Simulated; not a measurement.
Rows from a G0W0 calculation on GaN (honeycomb multilayer) (G0W0 on PBE, plane waves, PAW; PAW set soft_1; 6×6×1 mesh, 127 empty bands, screening to 36 eV, PAW set soft_1 files), in eV. Spin-orbit coupling is left out.

```
row      Σx     Σc     Vxc     Z
  A   -8.30  -3.06  -12.56  0.80
  B  -21.13   3.34  -17.33  0.75
  C   -9.84  -2.90  -13.77  0.81
  D  -11.17  -3.03  -15.73  0.79
  E   -6.01  -2.90   -9.91  0.81
  F  -24.15   3.25  -20.45  0.77
```

**Question.** Which rows are filled states and which are empty ones, and how can one tell?

Filled: B and F. Empty: A, C, D and E. The sign of Σc tells: for a filled state bare exchange, which holds its interaction with itself, lies below Vxc (Σx − Vxc is -3.7 eV or lower here) and screening gives part back as a positive Σc. For an empty state Σx lies above Vxc (+3.9 eV or more) and the Coulomb hole leaves Σc negative.

The run (G0W0, PBE, GaN, 4 atoms, k-mesh 6×6×1, cutoff 420 eV, 127 empty bands, screening cutoff 36 eV, contour deformation) took 12 s on 4 threads of Arm Neoverse V2, shared host.

[Paths, hosts, dates, memory and timing lines, banners, echoed tables and standing remarks are left out of the program output.]

[Logs are printed without paths, hosts, clocks, repeated set-up lines and the standing remarks that a program may print on its own settings, such as how far it seeks lower states.]

[Runs of the session that timed out or met a known fault of the program may be left out.]

[Cells called generated may have been cut or substituted from an entry of the Crystallography Open Database or the Materials Project.]

[Hosts, paths, dates, database ids (printed as entryN), source tags and the programs' standing remarks are cut or masked in the printed files.]
